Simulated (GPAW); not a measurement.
# STM contrast on 1T-BiSCl monolayer

Wanted: filled- and empty-state images of 1T-BiSCl monolayer, with its work function.

Calculated with GPAW 26.7.0; GPAW, PAW setups; layer in a repeated cell with vacuum, relaxation of atoms and in-plane cell, in the first sound run; inputs show where later runs differ.

This is a report of a sequence of runs, with most program output left out.

### Step 1. Starting point

The cell holds 3 atoms: 1 Cl, 1 Bi and 1 S. Its edges and angles: a = 4.080 Å, b = 4.080 Å, c = 18.809 Å, α = 90.0°, β = 90.0°, γ = 120.0°. Vacuum lies along c.

Coordinates:

```cif
data_structure
_symmetry_space_group_name_H-M 'P 1'
_symmetry_Int_Tables_number 1
_cell_length_a 4.0797
_cell_length_b 4.0797
_cell_length_c 18.8092
_cell_angle_alpha 90.000
_cell_angle_beta 90.000
_cell_angle_gamma 120.000
_cell_volume 271.12
loop_
_atom_site_label
_atom_site_type_symbol
_atom_site_fract_x
_atom_site_fract_y
_atom_site_fract_z
_atom_site_occupancy
Cl1 Cl 0.66667 0.33333 0.42532 1
Bi2 Bi 0.00000 0.00000 0.50202 1
S3 S 0.33333 0.66667 0.57468 1
```

### Step 2. Relaxation

The atoms are relaxed first, since the surface dipole, and with it the work function, follows the positions of the outer layers.

File run.py:

```python
import json
import numpy as np
from ase import Atoms
from ase.filters import FrechetCellFilter
from ase.optimize import BFGS
from gpaw import GPAW, PW

slab = Atoms(
    ['Cl', 'Bi', 'S'],
    positions=[
        [2.03988, 1.17772, 8.00000],
        [0.00000, 0.00000, 9.44258],
        [-0.00000, 2.35544, 10.80923]],
    cell=[[4.07975, 0.0, 0.0], [-2.03988, 3.53317, 0.0], [0.0, 0.0, 18.8092]],
    pbc=[True, True, True])

slab.calc = GPAW(mode=PW(600), xc='PBE', kpts={'size': (9, 9, 1), 'gamma': True},
                 occupations={'name': 'fermi-dirac', 'width': 0.05}, nbands='160%',
                 convergence={'density': 1e-05}, maxiter=200,
                 symmetry={'tolerance': 1e-3}, txt='slab.txt')
result = {}
# The in-plane cell is free; stress needs a cell that repeats along all three vectors
path = []
opt = BFGS(FrechetCellFilter(slab, mask=[1, 1, 0, 0, 0, 1]), maxstep=0.2)
opt.attach(lambda: path.append((slab.get_potential_energy(), slab.positions.tolist(), slab.get_forces().tolist())))
result['relaxed'] = bool(opt.run(fmax=0.02, steps=45))
result['path'] = path
result['cell'] = slab.cell.tolist()
print('in-plane lattice', slab.cell.cellpar().round(4)[[0, 1, 5]])
energy = slab.get_potential_energy()
fermi = slab.calc.get_fermi_level()
v = slab.calc.get_electrostatic_potential().mean((0, 1)) - fermi
n = slab.calc.get_pseudo_density().mean((0, 1))
L = slab.cell[2, 2]
z = np.arange(len(v)) * L / len(v)
low, high = slab.positions[:, 2].min(), slab.positions[:, 2].max()
below, above = np.interp([low - 5.8, high + 5.8], z, v)
slopes = [np.interp(x, z, np.gradient(v, z)) for x in (low - 5.8, high + 5.8)]
eps = np.array([[slab.calc.get_eigenvalues(k, s) for k in range(len(slab.calc.get_ibz_k_points()))]
                for s in range(slab.calc.get_number_of_spins())]) - fermi
top, bottom = eps[eps < 0].max(), eps[eps > 0].min()
dipole = slab.get_dipole_moment()[2]
print(f'energy {energy:.4f} eV, Fermi level {fermi:.4f} eV, dipole {dipole:.5f} e A')
print(f'potential 5.8 A off the faces, from the Fermi level: lower {below:.4f} eV, upper {above:.4f} eV')
print(f'slope of the potential there: lower {slopes[0]:.5f}, upper {slopes[1]:.5f} eV/A')
print(f'nearest levels on the mesh: {top:.4f} and {bottom:.4f} eV')
print('magnetic moment', round(slab.get_magnetic_moment(), 3))
result.update(energy=energy, fermi=fermi, dipole=dipole, below=below, above=above, slopes=slopes, edges=[top, bottom],
              z=z.tolist(), v=v.tolist(), n=n.tolist(), positions=slab.positions.tolist(),
              forces=slab.get_forces(apply_constraint=False).tolist(), moments=slab.get_magnetic_moments().tolist())
json.dump(result, open('result.json', 'w'))
```

Started as:

```
OMP_NUM_THREADS=1 OPENBLAS_NUM_THREADS=1 python run.py
```

Wall time 6.4 min (1 thread of Intel Xeon at 2.60GHz (Ice Lake), shared host); peak memory 0.41 GiB.

Numbers from this step:

```
dipole along the normal                    : 0.03001 e·Å
levels nearest the Fermi level on the mesh : -0.9465, 0.8307 eV from the Fermi level
```

The electrostatic potential energy of an electron (without an applied field's), less the Fermi level, planar mean by z:

```tsv
z (Å)	electrostatic potential energy of an electron (without an applied field's), less the Fermi level, planar mean (eV)
0.0	5.91
0.5	5.92
1.0	5.93
1.5	5.94
2.0	5.95
2.5	5.96
3.0	5.97
3.5	5.98
4.0	5.99
4.5	6.00
5.0	6.01
5.5	6.00
6.0	5.95
6.5	5.59
7.0	3.61
7.5	-4.83
8.0	-6.74
8.5	-1.05
9.0	-6.82
9.5	-15.6
10.0	-8.96
10.5	-5.75
11.0	-10.2
11.5	0.00241
12.0	4.48
12.5	5.51
13.0	5.73
13.5	5.79
14.0	5.81
14.5	5.82
15.0	5.83
15.5	5.84
16.0	5.85
16.5	5.86
17.0	5.87
17.5	5.88
18.0	5.89
18.5	5.90
```

Table of pseudo valence density, planar mean by z:

```tsv
z (Å)	pseudo valence density, planar mean (e/Å³)
4.5	3.6e-5
5.0	1.9e-4
5.5	1.0e-3
6.0	0.00538
6.5	0.0296
7.0	0.144
7.5	0.329
8.0	0.352
8.5	0.265
9.0	0.383
9.5	0.992
10.0	0.505
10.5	0.350
11.0	0.261
11.5	0.217
12.0	0.0677
12.5	0.0149
13.0	0.00315
13.5	6.7e-4
14.0	1.4e-4
14.5	3.1e-5
```

The relaxation lowered the energy of the cell by 0.247 eV (energies extrapolated to zero smearing; the optimiser's log prints free energies). The largest force left on a free atom is 0.015 eV/Å.

### Step 3. The slab's potential

The work function is the vacuum plateau of the electrostatic potential less the Fermi level; a dipole layer lets the two faces have plateaus of their own.

This step: GPAW, PAW setups; slab in vacuum (GPAW 26.7.0).

The cell differs from the one that the last finished run ended in (c 18.809 → 19.186 Å).

File run.py:

```python
import json
import numpy as np
from ase import Atoms
from ase.dft.stm import STM
from gpaw import GPAW, PW

slab = Atoms(
    ['Cl', 'Bi', 'S'],
    positions=[
        [2.03160, 1.17294, 8.00000],
        [0.00000, -0.00000, 9.76086],
        [-0.00000, 2.34588, 11.18582]],
    cell=[[4.06319, -0.0, 0.0], [-2.0316, 3.51882, 0.0], [0.0, 0.0, 19.1858]],
    pbc=[True, True, False])

slab.calc = GPAW(mode=PW(400), xc='PBE', kpts={'size': (9, 9, 1), 'gamma': True},
                 occupations={'name': 'fermi-dirac', 'width': 0.05}, nbands='160%',
                 convergence={'density': 1e-05}, maxiter=200,
                 poissonsolver={'dipolelayer': 'xy'},
                 symmetry={'tolerance': 1e-3}, txt='slab.txt')
result = {}
energy = slab.get_potential_energy()
fermi = slab.calc.get_fermi_level()
v = slab.calc.get_electrostatic_potential().mean((0, 1)) - fermi
n = slab.calc.get_pseudo_density().mean((0, 1))
L = slab.cell[2, 2]
z = np.arange(len(v)) * L / len(v)
low, high = slab.positions[:, 2].min(), slab.positions[:, 2].max()
below, above = np.interp([low - 5.8, high + 5.8], z, v)
slopes = [np.interp(x, z, np.gradient(v, z)) for x in (low - 5.8, high + 5.8)]
eps = np.array([[slab.calc.get_eigenvalues(k, s) for k in range(len(slab.calc.get_ibz_k_points()))]
                for s in range(slab.calc.get_number_of_spins())]) - fermi
top, bottom = eps[eps < 0].max(), eps[eps > 0].min()
dipole = slab.get_dipole_moment()[2]
print(f'energy {energy:.4f} eV, Fermi level {fermi:.4f} eV, dipole {dipole:.5f} e A')
print(f'potential 5.8 A off the faces, from the Fermi level: lower {below:.4f} eV, upper {above:.4f} eV')
print(f'slope of the potential there: lower {slopes[0]:.5f}, upper {slopes[1]:.5f} eV/A')
print(f'nearest levels on the mesh: {top:.4f} and {bottom:.4f} eV')
print('magnetic moment', round(slab.get_magnetic_moment(), 3))
result.update(energy=energy, fermi=fermi, dipole=dipole, below=below, above=above, slopes=slopes, edges=[top, bottom],
              z=z.tolist(), v=v.tolist(), n=n.tolist(), positions=slab.positions.tolist(),
              forces=slab.get_forces(apply_constraint=False).tolist(), moments=slab.get_magnetic_moments().tolist())

# Images need the states of the whole zone, up to time reversal
slab.calc = slab.calc.fixed_density(symmetry={'point_group': False}, txt='states.txt', nbands='220%',
                                    convergence={'bands': 'CBM+0.8'})
stm = STM(slab)
result['stm'] = []
for bias in [-0.5, 0.5]:
    height = high + 3.0
    current = stm.get_averaged_current(bias, height)
    x, y, h = stm.scan(bias, current)
    i, f = divmod(height / L * stm.ldos.shape[2], 1)
    I = abs((1 - f) * stm.ldos[:, :, int(i)] + f * stm.ldos[:, :, int(i) + 1])
    print(f'bias {bias} V: mean current at 3.0 A {current:.4e}, corrugation {np.ptp(h):.4f} A')
    result['stm'].append(dict(bias=bias, current=current, h=(h - high).tolist(), I=I.tolist()))
json.dump(result, open('result.json', 'w'))
```

It took 53 s on 1 thread; peak memory 0.4 GiB.

Numbers from this step:

```yaml
dipole_along_the_normal: 0.02259 e·Å
levels_nearest_the_fermi_level_on_the_mesh: -0.9456, 0.8362 eV from the Fermi level
upper_work_function: 5.771 eV
lower_work_function: 6.057 eV
upper_ionisation_energy: 6.717 eV
```

Electrostatic potential energy of an electron (without an applied field's), less the Fermi level, planar mean against z:

```tsv
z (Å)	electrostatic potential energy of an electron (without an applied field's), less the Fermi level, planar mean (eV)
0.0	5.91
0.5	6.06
1.0	6.06
1.5	6.06
2.0	6.06
2.5	6.06
3.0	6.06
3.5	6.06
4.0	6.06
4.5	6.06
5.0	6.06
5.5	6.05
6.0	6.02
6.5	5.85
7.0	4.94
7.5	0.253
8.0	-9.34
8.5	-2.23
9.0	-2.89
9.5	-12.7
10.0	-13.4
10.5	-5.54
11.0	-9.25
11.5	-4.76
12.0	3.12
12.5	5.21
13.0	5.65
13.5	5.75
14.0	5.77
14.5	5.77
15.0	5.77
15.5	5.77
16.0	5.77
16.5	5.77
17.0	5.77
17.5	5.77
18.0	5.77
18.5	5.77
19.0	5.84
```

Table of pseudo valence density, planar mean by z:

z (Å), pseudo valence density, planar mean (e/Å³) and a bar from the least value:
```
     0.00       0.00 
     0.64       0.00 
     1.28       0.00 
     1.92       0.00 
     2.56       0.00 
     3.20       0.00 
     3.84       0.00 
     4.48       0.00 
     5.33       0.00 
     5.97       0.00 
     6.61       0.02 #
     7.25       0.15 ####
     7.89       0.32 #########
     8.53       0.31 #########
     9.17       0.32 #########
     9.81       1.03 ##############################
    10.45       0.37 ###########
    11.09       0.28 ########
    11.72       0.22 ######
    12.36       0.05 #
    13.00       0.01 
    13.64       0.00 
    14.50       0.00 
    15.14       0.00 
    15.78       0.00 
    16.41       0.00 
    17.05       0.00 
    17.69       0.00 
    18.33       0.00 
    18.97       0.00
```

The layer is gapped, so the Fermi level lies somewhere inside the gap, set by smearing and numerics, and these work functions are no property of the material; the band edges below the vacuum level are. The potential is flat to 2.7e-5 eV/Å where it is read, so the vacuum is wide enough. At -0.5 and 0.5 V the search found no usable constant-current contour near the set height, since the window lies inside the gap and carries no current, so the printed corrugation is no image; it is left out.

### Step 4. A changed run

One more run, with changed settings.

Changes to run.py since step 3:

```diff
@@ -3,4 +3,3 @@
 from ase import Atoms
-from ase.dft.stm import STM
-from gpaw import GPAW, PW
+from gpaw import GPAW
 
@@ -15,5 +14,5 @@
 
-slab.calc = GPAW(mode=PW(400), xc='PBE', kpts={'size': (9, 9, 1), 'gamma': True},
+slab.calc = GPAW(mode='fd', h=0.4, xc='PBE', kpts={'size': (9, 9, 1), 'gamma': True},
                  occupations={'name': 'fermi-dirac', 'width': 0.05}, nbands='160%',
-                 convergence={'density': 1e-05}, maxiter=200,
+                 convergence={'density': 1e-05}, maxiter=50,
                  poissonsolver={'dipolelayer': 'xy'},
@@ -42,16 +41,2 @@
               forces=slab.get_forces(apply_constraint=False).tolist(), moments=slab.get_magnetic_moments().tolist())
-
-# Images need the states of the whole zone, up to time reversal
-slab.calc = slab.calc.fixed_density(symmetry={'point_group': False}, txt='states.txt', nbands='220%',
-                                    convergence={'bands': 'CBM+0.8'})
-stm = STM(slab)
-result['stm'] = []
-for bias in [-0.5, 0.5]:
-    height = high + 3.0
-    current = stm.get_averaged_current(bias, height)
-    x, y, h = stm.scan(bias, current)
-    i, f = divmod(height / L * stm.ldos.shape[2], 1)
-    I = abs((1 - f) * stm.ldos[:, :, int(i)] + f * stm.ldos[:, :, int(i) + 1])
-    print(f'bias {bias} V: mean current at 3.0 A {current:.4e}, corrugation {np.ptp(h):.4f} A')
-    result['stm'].append(dict(bias=bias, current=current, h=(h - high).tolist(), I=I.tolist()))
 json.dump(result, open('result.json', 'w'))
```

It took 8.9 s on 1 thread; peak memory 0.14 GiB.

The run finished. A setting was moved off its sound value on purpose, so it serves as a test and not as the result.

The fault put into the input: a grid far too coarse (mode = "fd" and h = 0.4).

Side by side:

```tsv
quantity	this run	sound run	difference
dipole along the normal (e·Å)	0.012889	0.022590	-0.00970
upper work function (eV)	5.8533	5.7713	0.0819
lower work function (eV)	6.0164	6.0569	-0.0406
upper ionisation energy (eV)	6.7500	6.7170	0.0330
```

The two runs differ clearly in the upper work function: 5.85 eV against 5.77 eV.

### Step 5. Summary of results

* work function, upper and lower face (Fermi level placed in the gap by the smearing): 5.771 and 6.057 eV
* ionisation energy from the upper face (highest filled level on the mesh): 6.72 eV
* electron affinity from the upper face (lowest empty Kohn-Sham level on the mesh): 4.94 eV
* dipole along the normal: 0.0226 e Å

With plane waves and PBE the ionisation energy from the upper face is 6.72 eV and the Kohn-Sham electron affinity 4.94 eV. The two faces differ by 0.29 eV, the step that the slab's dipole makes (e p/(ε0 A) gives 0.29 eV), so the dipole layer is needed. The levels nearest the Fermi level on the mesh lie 1.78 eV apart, so the slab is gapped there: the smearing puts the Fermi level inside the gap, and from either face the ionisation energy is the work function plus 0.95 eV. Both are Kohn-Sham levels on the mesh, and semilocal gaps are too small, so the affinity tends to come out too large and the ionisation energy too small. With elements this heavy, spin-orbit coupling can move band edges by tenths of an eV. The relaxation of atoms and cell ran in a fully periodic cell without the dipole layer, so the atoms of this polar layer felt a small spurious field. The layer's cell and atoms come from the relaxation; spin-orbit coupling and temperature are left out.

[Logs are printed without paths, hosts, clocks, repeated set-up lines and the standing remarks that a program may print on its own settings, such as how far it seeks lower states.]

[Hosts, paths, dates, database ids (printed as entryN), source tags and the programs' standing remarks are cut or masked in the printed files.]
